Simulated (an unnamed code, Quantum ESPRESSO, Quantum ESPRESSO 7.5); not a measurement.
# 1T-PbCl2, 1 layer: capacitance across a vacuum gap

Wanted: the capacitance of 1T-PbCl2, 1 layer by the effective screening medium.

Program: Quantum ESPRESSO 7.5. Level of theory: plane-wave DFT, PBE, PseudoDojo norm-conserving pseudopotentials (geometry by the unnamed code with PAW datasets; geometry under PBE). Results are calculated unless marked as measured.

**1. Set-up**

The cell holds 3 atoms: 2 Cl and 1 Pb. Cell: a = 3.375 Å, b = 3.375 Å, c = 18.894 Å, α = 90.0°, β = 90.0°, γ = 120.0°. It derives from PbCl2. Vacuum lies along c.

**2. Geometry from the unnamed code**

A relaxation in the unnamed code fixes the structure of this slab for the runs on it.

input.yaml

```yaml
crystal:
  lattice:
    - [3.374642, 0.0, 0.0]
    - [-1.687321, 2.9225257007, 0.0]
    - [0.0, 0.0, 18.8943112875]
  atoms:
    - { symbol: Cl, position: [0.6666666667, 0.3333333333, 0.4234078648] }
    - { symbol: Pb, position: [0.0, 0.0, 0.5] }
    - { symbol: Cl, position: [0.3333333333, 0.6666666667, 0.5765921352] }
kpoints:
  mp_grid: { grid: [12, 12, 1] }
hamiltonian:
  xc: pbe
scf:
  occupations: { method: fermi_dirac, width: 0.05 }
  convergence: { dr2_threshold: 1.0e-08 }
efield:
  axis: 3
  dipole_correction: true
  ramp_position: 0.97
  ramp_width: 0.04
relax:
  f_tol: 0.01
  cell: { fix: [c, alpha, beta] }
output:
  write_potential: true
  write_density: true
  volumetric_format: npy
```

On the command line:

```
dft run input.yaml --threads 4 --pin off --max-ram 8192MiB --backend cpu --events-out ev --progress --plain --runs-dir out
```

Numbers of over 12 decimals in the logs are rounded to 6 here.

The program printed:

```text
Warning: relax.cell: scf.convergence.dr2_threshold = 1e-8 eV is looser than the 3e-10 eV advised for a relaxation that steers and ends on the stress (1e-10 eV for each atom of the cell: 3). What an SCF threshold leaves in a stress goes as its square root, and in the free energy as the threshold itself, and one threshold admits the most on a small cell: [figures from the program's tests cut] Set scf.convergence.dr2_threshold to 3e-10 eV or tighter. The threshold is an SCF's pass mark: one that does not reach it within its budget of iterations ends unconverged, or closes short of it on a stop that the run arms, and scf.convergence.dr2_threshold's page says what that costs each kind of run
Engine: dft, aarch64-unknown-linux-gnu
Pseudopotentials: kind: paw
Pseudopotential: Cl, paw, valence charge 7, recommended cutoff 420 eV (normal), Cl.paw
Pseudopotential: Pb, paw, valence charge 14, recommended cutoff 420 eV (normal), Pb.paw
Functional definition: PBE
  parameter kappa = 0.804
  parameter beta = 0.066725
  exchange = pbe_x(kappa = kappa, mu = beta*pi^2/3)
  correlation = pbe_c(beta = beta)
Crystal: 3 atoms, lattice volume = 186.345 Å³
Basis set: ecut = 420 eV, 3663 PW (Γ), exchange–correlation on 48×48×256 points (8 copies of the dense FFT grid, shifted against one another)
Bands: 18, of which v1, the nominal top of the filled ones, is band 14 counted from 1 (13 counted from 0)
Symmetry: 6 space group operations
k-points: 19 of 144 (time reversal used)
Non-local potential: Cl, projectors of the file, l = 0: 2, l = 1: 2, l = 2: 2
Non-local potential: Pb, projectors of the file, l = 0: 2, l = 1: 2, l = 2: 2, l = 3: 2
PAW form: soft (Blöchl's): semilocal exchange-correlation on the pseudo side does not see the compensation charge
PAW one-centre angular grid: Cl, 110 points (default); XC on 64 Gauss nodes
PAW one-centre angular grid: Pb, 590 points (default); XC on 64 Gauss nodes
Initial density: superposition of atomic densities (neutral atoms: chi_scale 0, normalization atom), corrected by the library's trained network
Initial wavefunctions: pseudopotential atomic-orbital guess
Functional: x = pbe(κ = 0.804, μ = 0.219515), c = pbe(β = 0.066725)
SCF iter   1: F=—  HF=-14063.054247 eV  |F-HF|=—  |Δ(HF+E_count)|=         —  Δρ=3.09e-3  dr2=2.12e-2  ethr=1.77e-3  p=-0.000 e·Å  D=-9.44e-5 V/Å  ΔV_dip=0.00 eV  dr2_dipole=8.41e-8  V_vac-E_F(+/−)=3.75/3.75 eV  ⟨swp⟩=10.9  Hψ=2810  notcnv=0
efield: sawtooth ramp at fractional position 0.9700 (set: `efield.ramp_position`, or a place that a band, a saddle search or an elastic batch's reference lends), width 0.0400; the density the first Hamiltonian is built on has a dipole p = -0.000 e·Å; the dipole correction subtracts the counter field D = -9.44e-5 V/Å, which shifts the + side's vacuum level by +0.00 eV against the − side's; the planar-averaged density in the ramp window peaks in size at 2.3e-5 e/Å³
preconditioner: auto → none  [insulator: Δε(μ)=1.953 eV  Ē_g=15.999 eV  σ=0.050 eV  W_gap=1.00  n_scr=10 (ndim 8)  ℏωp=14.4 eV  f_vac=0.666  D(μ)=0.00/eV (n_scr^D=0)  ε∞_Penn≈1.8]
SCF iter   2: F=—  HF=-14063.050049 eV  |F-HF|=—  |Δ(HF+E_count)|=   4.20e-3  Δρ=2.05e-3  dr2=5.95e-3  ethr=7.58e-5  p=0.000 e·Å  D=1.08e-4 V/Å  ΔV_dip=-0.00 eV  dr2_dipole=4.86e-7  V_vac-E_F(+/−)=3.53/3.53 eV  ⟨swp⟩=3.0  Hψ=868  notcnv=0
SCF iter   3: F=—  HF=-14063.050554 eV  |F-HF|=—  |Δ(HF+E_count)|=   5.05e-4  Δρ=8.90e-4  dr2=1.88e-3  ethr=2.13e-5  p=-0.000 e·Å  D=-4.07e-4 V/Å  ΔV_dip=0.01 eV  dr2_dipole=5.07e-6  V_vac-E_F(+/−)=3.57/3.56 eV  ⟨swp⟩=2.5  Hψ=657  notcnv=0
SCF iter   4: F=—  HF=-14063.050629 eV  |F-HF|=—  |Δ(HF+E_count)|=   7.57e-5  Δρ=2.47e-4  dr2=5.63e-4  ethr=6.72e-6  p=0.001 e·Å  D=1.44e-3 V/Å  ΔV_dip=-0.03 eV  dr2_dipole=6.64e-5  V_vac-E_F(+/−)=3.47/3.49 eV  ⟨swp⟩=2.2  Hψ=517  notcnv=0
SCF iter   5: F=—  HF=-14063.050672 eV  |F-HF|=—  |Δ(HF+E_count)|=   4.22e-5  Δρ=2.38e-4  dr2=8.80e-4  ethr=2.01e-6  p=-0.003 e·Å  D=-2.63e-3 V/Å  ΔV_dip=0.05 eV  dr2_dipole=2.26e-4  V_vac-E_F(+/−)=3.52/3.47 eV  ⟨swp⟩=2.8  Hψ=694  notcnv=0
SCF iter   6: F=—  HF=-14063.050542 eV  |F-HF|=—  |Δ(HF+E_count)|=   1.29e-4  Δρ=6.74e-5  dr2=5.33e-5  ethr=2.01e-6  p=-0.001 e·Å  D=-6.04e-4 V/Å  ΔV_dip=0.01 eV  dr2_dipole=1.29e-5  V_vac-E_F(+/−)=3.50/3.49 eV  ⟨swp⟩=1.9  Hψ=370  notcnv=0
SCF iter   7: F=—  HF=-14063.050542 eV  |F-HF|=—  |Δ(HF+E_count)|=   1.06e-7  Δρ=1.74e-5  dr2=5.78e-7  ethr=1.90e-7  p=-0.000 e·Å  D=-6.80e-5 V/Å  ΔV_dip=0.00 eV  dr2_dipole=4.32e-8  V_vac-E_F(+/−)=3.50/3.50 eV  ⟨swp⟩=2.5  Hψ=606  notcnv=0
SCF iter   8: F=—  HF=-14063.050548 eV  |F-HF|=—  |Δ(HF+E_count)|=   6.21e-6  Δρ=7.07e-6  dr2=7.72e-8  ethr=2.06e-9  p=-0.000 e·Å  D=-4.60e-6 V/Å  ΔV_dip=0.00 eV  dr2_dipole=5.84e-10  V_vac-E_F(+/−)=3.50/3.50 eV  ⟨swp⟩=2.1  Hψ=590  notcnv=0
SCF iter   9: F=-14063.050548 eV  HF=-14063.050548 eV  |F-HF|=2.28e-9  |Δ(HF+E_count)|=   2.52e-8  Δρ=1.59e-6  dr2=3.20e-9  ethr=3.57e-11  p=0.000 e·Å  D=1.31e-6 V/Å  ΔV_dip=-0.00 eV  dr2_dipole=1.17e-10  V_vac-E_F(+/−)=3.50/3.50 eV  ⟨swp⟩=8.5  Hψ=2865  notcnv=0
SCF 1 converged in 9 iterations: F = -14063.050548 eV  dr2 = 3.20e-9
  greatest PAW one-centre occupation: 0.986 electrons in one spin orbital (limit 2), on the Pb atom at site 1 (counted from 0), in its partial waves of l = 2
relax step   1: F+E_penalty+E_count = -14063.05054848 eV  Δ(F+E_penalty+E_count) = +0.000e0 eV  max|allowed force component| = 7.503e0 eV/Å  Δτ_max = 0.0000 Å  P = +20.614 GPa  Ω = 186.345 Å³  fix = [c, alpha, beta]  reactions: c +18.672 GPa  (9 SCF iters, accepted)
Crystal: 3 atoms, lattice volume = 194.813 Å³
Basis set: ecut = 420 eV, 3747 PW (Γ), exchange–correlation on 48×48×256 points (8 copies of the dense FFT grid, shifted against one another)
Initial density: handed on by an earlier stage of this run
Initial wavefunctions: those handed on with the density
iter 1 solved again at ethr=7.08e-4 eV; its pass at ethr=3.10e-3 eV (dr2=1.98e-1 eV) is discarded
SCF iter   1: F=—  HF=-14066.148104 eV  |F-HF|=—  |Δ(HF+E_count)|=         —  Δρ=5.63e-3  dr2=1.96e-1  ethr=7.08e-4  p=-0.000 e·Å  D=-1.70e-7 V/Å  ΔV_dip=0.00 eV  dr2_dipole=5.78e-12  V_vac-E_F(+/−)=4.13/4.13 eV  ⟨swp⟩=1.4  Hψ=2704  notcnv=0
[...]
relax step   8: F+E_penalty+E_count = -14068.70446367 eV  Δ(F+E_penalty+E_count) = -8.191e-4 eV  max|allowed force component| = 2.357e-2 eV/Å  Δτ_max = 0.0039 Å  P = -0.065 GPa  Ω = 286.038 Å³  energy of the carried Pulay correction = -3.493e-3 eV  fix = [c, alpha, beta]  reactions: c -0.133 GPa  (6 SCF iters, accepted)
relax step   9: F+E_penalty+E_count = -14068.70459370 eV  Δ(F+E_penalty+E_count) = -1.300e-4 eV  max|allowed force component| = 8.001e-5 eV/Å  Δτ_max = 0.0057 Å  P = -0.029 GPa  Ω = 286.071 Å³  energy of the carried Pulay correction = -3.494e-3 eV  fix = [c, alpha, beta]  reactions: c -0.090 GPa  (6 SCF iters, accepted)
relax step  10: F+E_penalty+E_count = -14068.79032123 eV  Δ(F+E_penalty+E_count) = -8.573e-2 eV  max|allowed force component| = 7.736e-4 eV/Å  Δτ_max = 0.0000 Å  P = +0.426 GPa  Ω = 286.071 Å³  fix = [c, alpha, beta]  reactions: c +0.001 GPa  stress off target by 6.38e-1 GPa on what of the cell is left free  SCF on the basis re-selected at this cell (its energy is not comparable with the rows above)  (6 SCF iters)
relax step  11: F+E_penalty+E_count = -14068.83033270 eV  Δ(F+E_penalty+E_count) = -4.001e-2 eV  max|allowed force component| = 3.053e-3 eV/Å  Δτ_max = 0.0598 Å  P = +0.215 GPa  Ω = 299.539 Å³  energy of the carried Pulay correction = -2.884e-4 eV  fix = [c, alpha, beta]  reactions: c -0.004 GPa  (8 SCF iters, accepted)
relax step  12: F+E_penalty+E_count = -14068.84643853 eV  Δ(F+E_penalty+E_count) = -1.611e-2 eV  max|allowed force component| = 6.569e-3 eV/Å  Δτ_max = 0.0685 Å  P = +0.004 GPa  Ω = 314.990 Å³  energy of the carried Pulay correction = -6.759e-4 eV  fix = [c, alpha, beta]  reactions: c -0.009 GPa  (7 SCF iters, accepted)
iter 1 solved again at ethr=2.44e-7 eV; its pass at ethr=3.10e-3 eV (dr2=6.82e-5 eV) is discarded
SCF iter   1: F=—  HF=-14068.846832 eV  |F-HF|=—  |Δ(HF+E_count)|=         —  Δρ=5.54e-5  dr2=1.80e-6  ethr=2.44e-7  p=-0.000 e·Å  D=-1.82e-6 V/Å  ΔV_dip=0.00 eV  dr2_dipole=4.59e-10  V_vac-E_F(+/−)=5.77/5.77 eV  ⟨swp⟩=3.3  Hψ=3292  notcnv=0
efield: sawtooth ramp at fractional position 0.9700 (set: `efield.ramp_position`, or a place that a band, a saddle search or an elastic batch's reference lends), width 0.0400; the density the first Hamiltonian is built on has a dipole p = -0.000 e·Å; the dipole correction subtracts the counter field D = -1.82e-6 V/Å, which shifts the + side's vacuum level by +0.00 eV against the − side's; the planar-averaged density in the ramp window peaks in size at 2.1e-7 e/Å³
preconditioner: auto → Resta (q_TF=auto, 1.823 Å⁻¹)  ε∞=1.6  [insulator: Δε(μ)=3.079 eV  Ē_g=14.019 eV  σ=0.050 eV  W_gap=1.00  n_scr=40 (ndim 8)  ℏωp=11.1 eV  f_vac=0.681  D(μ)=0.00/eV (n_scr^D=0)  ε∞_Penn≈1.6  vacuum switching on, ρ_ref=1.4e-2 e/Å³]
SCF iter   2: F=—  HF=-14068.847031 eV  |F-HF|=—  |Δ(HF+E_count)|=   1.99e-4  Δρ=2.63e-5  dr2=3.33e-7  ethr=6.42e-9  p=0.000 e·Å  D=5.70e-6 V/Å  ΔV_dip=-0.00 eV  dr2_dipole=3.68e-10  V_vac-E_F(+/−)=5.77/5.77 eV  ⟨swp⟩=2.1  Hψ=580  notcnv=0
SCF iter   3: F=—  HF=-14068.847061 eV  |F-HF|=—  |Δ(HF+E_count)|=   3.06e-5  Δρ=4.70e-6  dr2=3.32e-8  ethr=1.19e-9  p=-0.000 e·Å  D=-9.03e-6 V/Å  ΔV_dip=0.00 eV  dr2_dipole=3.66e-9  V_vac-E_F(+/−)=5.77/5.77 eV  ⟨swp⟩=3.0  Hψ=607  notcnv=0
SCF iter   4: F=—  HF=-14068.847063 eV  |F-HF|=—  |Δ(HF+E_count)|=   1.84e-6  Δρ=1.90e-6  dr2=3.61e-8  ethr=3.57e-11  p=0.000 e·Å  D=1.73e-5 V/Å  ΔV_dip=-0.00 eV  dr2_dipole=6.85e-9  V_vac-E_F(+/−)=5.77/5.77 eV  ⟨swp⟩=12.3  Hψ=2704  notcnv=0
SCF iter   5: F=-14068.847063 eV  HF=-14068.847063 eV  |F-HF|=1.22e-10  |Δ(HF+E_count)|=   1.63e-7  Δρ=3.92e-7  dr2=9.17e-10  ethr=3.57e-11  p=0.000 e·Å  D=2.33e-7 V/Å  ΔV_dip=-0.00 eV  dr2_dipole=1.00e-10  V_vac-E_F(+/−)=5.77/5.77 eV  ⟨swp⟩=7.3  Hψ=2351  notcnv=0
SCF 13 converged in 5 iterations: F = -14068.847063 eV  dr2 = 9.17e-10
relax step  13: F+E_penalty+E_count = -14068.84706336 eV  Δ(F+E_penalty+E_count) = -6.248e-4 eV  max|allowed force component| = 6.614e-3 eV/Å  Δτ_max = 0.0000 Å  P = +0.004 GPa  Ω = 314.990 Å³  fix = [c, alpha, beta]  reactions: c -0.010 GPa  stress off target by 1.05e-2 GPa on what of the cell is left free  SCF on the basis re-selected at this cell (its energy is not comparable with the rows above)  (5 SCF iters)
basis re-selected at this cell: Δ(F+E_penalty+E_count) = -6.248e-4 eV, ΔP = -0.001 GPa vs the last step (what re-selecting the basis moved, of the pressure what is left beyond the Pulay correction that the steps carried, after the strain that the cell walked since its last selection, with what the two solves' SCF thresholds leave and, on support functions, any second-order correction that the steps lacked; it is no m [...]
WARN: The output density's exchange-correlation potential varies sharply where the density is thin. Do not read a vacuum level from v_tot or v_xc, or from such a field of the output density. On a cell that repeats whose density bears no net charge and no dipole along the vacuum's axis use v_es (v_loc + v_h of the components); under efield.dipole_correction with no amplitude use v_es + v_field, which holds any externa [...]
SCF converged after 5 iterations
Free energy (F): -14068.847063 eV
Harris-Foulkes:  -14068.847063 eV  (|F-HF|=1.22e-10)
Internal energy: -14068.847063 eV  (E = F + TS)
E sigma→0 (E₀):  -14068.847063 eV
Fermi energy:    -2.727271 eV
Dipole field:    D = 0.000011 V/Å  (p = 0.000019 e·Å, saw-weighted, corrected)
Work function:   Φ+ = 5.7651 eV   Φ− = 5.7653 eV
Levels:          The Fermi level and band energies are counted from a zero that moves with the ramp; work functions are not
--- Per-component energies (eV) ---
  E_band       = -357.377173
  E_kinetic    = 606.389212
  E_local      = -9958.639422  (includes V_loc(G=0)·N_el)
  E_nonlocal   = 406.937338
  E_hartree    = 4642.776056
  E_xc         = -434.943034
  E_vxc        = -375.878134  (∫ρ·V_xc dr)
  E_paw        = -11720.214333  (= ΣΔE_a)
  E_vpaw       = -321.738231  (= ΣTr[D̂ρ^β])
  E_aug_tail   = 0.000227  (compensation charges beyond the density's cutoff)
  E_efield     = 0.000000  (sawtooth field / dipole correction)
  E_vefield    = -0.000058  (∫n·V_field dr)
  E_ewald      = 2388.846894
  E_smearing   = -0.000000  (= −TS)
  E_closure    = -0.000000  (closes the sum)
  Σ components = -14068.847063   (vs F -14068.847063, Δ=0.00e0)
--- Forces (eV/Å), atoms counted from 1 ---
  atom   1  Cl     0.00000000     0.00000000     0.00661443
  atom   2  Pb     0.00000000     0.00000000    -0.00001075
  atom   3  Cl     0.00000000    -0.00000000    -0.00660305
  max |Σ_I F_I| component: 6.28e-7 eV/Å
--- Stress (GPa, compression-positive) ---
        0.010548      -0.000000       0.000000
        0.000000       0.010548       0.000000
        0.000000       0.000000      -0.010068
  P = ⅓ Tr σ = 0.0037 GPa (0.037 kbar)
--- Band table (eV; the first three rows and the last of 19) ---
  k-point 0: bands = [... 10 lower, -5.5256, -5.5256, -5.3236, -4.9151, -1.2441, 0.5013, 0.5013, 2.4211]
  k-point 1: bands = [... 10 lower, -5.5764, -5.4845, -5.3173, -4.8138, -1.0924, 0.3914, 0.5623, 2.5543]
  k-point 2: bands = [... 10 lower, -5.7070, -5.4390, -5.3106, -4.6484, -0.7512, 0.2670, 0.7210, 2.8373]
  k-point 18: bands = [... 10 lower, -6.3806, -5.3473, -5.3473, -4.3235, 0.7996, 0.7996, 0.9231, 4.3206]
--- Relaxed structure (11 steps of the walk, 11 accepted, 2 SCFs on fresh bases) ---
  F+E_penalty+E_count = -14068.84706336 eV   max|allowed force component| = 6.614e-3 eV/Å   (the final SCF, on the basis selected at the relaxed cell)
  cell:  # Å, volume = 314.9896 Å³
    - [4.387501, 0, 0]
    - [-2.193751, 3.799688, 0]
    - [0, 0, 18.8943112875]
  atoms:
    - { symbol: Cl, position: [0.666667, 0.333333, 0.420854] }
    - { symbol: Pb, position: [0, 0, 0.500000] }
    - { symbol: Cl, position: [0.333333, 0.666667, 0.579146] }
```

The job ended after 19 s (4 threads of Arm Neoverse V2, shared host; peak memory 0.57 GiB; 70 s of CPU time).

Relaxation path:

| step | energy less that of the first step (eV) | largest force component (eV/Å) | pressure (GPa) | volume (Å³) |
| --- | --- | --- | --- | --- |
| 1 | 0.0000 | 7.5034 | 20.61 | 186.34 |
| 2 | -3.0497 | 3.8692 | 11.40 | 194.81 |
| 3 | -4.6903 | 1.3181 | 4.88 | 213.80 |
| 4 | -5.2445 | 0.4566 | 2.39 | 234.17 |
| 5 | -5.5183 | 0.0618 | 1.02 | 255.10 |
| 6 | -5.6406 | 0.0686 | 0.16 | 276.80 |
| 7 | -5.6531 | 0.0580 | -0.15 | 286.99 |
| 8 | -5.6539 | 0.0236 | -0.07 | 286.04 |
| 9 | -5.6540 | 0.0001 | -0.03 | 286.07 |
| 10* | -5.7398 | 0.0008 | 0.43 | 286.07 |
| 11 | -5.7798 | 0.0031 | 0.22 | 299.54 |
| 12 | -5.7959 | 0.0066 | 0.00 | 314.99 |
| 13* | -5.7965 | 0.0066 | 0.00 | 314.99 |

Relaxation steps marked * repeat the geometry before them on a plane-wave basis chosen anew for their cell, so energy and pressure can jump there.

Forces are held to the 6 operations that the run works with; a distortion that breaks them can't arise in this run.

| cell as run | before | after | change |
| --- | --- | --- | --- |
| a (Å) | 3.375 | 4.388 | +30.0 % |
| b (Å) | 3.375 | 4.388 | +30.0 % |

The atoms that moved most (Å, along periodic axes as changes of fractional coordinates times the final cell, across vacuum about the mean position):

| atom | dx | dy | dz | length |
| --- | --- | --- | --- | --- |
| Cl1 | 0.000 | 0.000 | -0.048 | 0.048 |
| Cl3 | 0.000 | 0.000 | 0.048 | 0.048 |

The relaxed structure:

```xyz
3
Lattice="4.3875 0.0000 0.0000 -2.1938 3.7997 0.0000 0.0000 0.0000 18.8943" Properties=species:S:1:pos:R:3
Cl    2.1938    1.2666    7.9517
Pb    0.0000    0.0000    9.4472
Cl    0.0000    2.5331   10.9426
```

Read from the output:

```
free energy                                                      : -14068.8471 eV
Fermi energy                                                     : -2.727 eV
gap by band count                                                : 3.079 eV
symmetry operations                                              : 6
dipole along the normal                                          : 1.91e-5 e·Å
vacuum level at the upper face over a Fermi level inside the gap : 5.765 eV
vacuum level at the lower face over a Fermi level inside the gap : 5.765 eV
```

(Part 1 of 5 ends here.)

[Logs are printed without paths, hosts, clocks, repeated set-up lines and the standing remarks that a program may print on its own settings, such as how far it seeks lower states.]

[Hosts, paths, dates, database ids (printed as entryN), source tags and the programs' standing remarks are cut or masked in the printed files.]

[Maps of the electrostatic potential energy from the unnamed code leave out the sawtooth potential of an applied field or a dipole correction, so their vacuum need not be flat; planar profiles and work functions include it.]
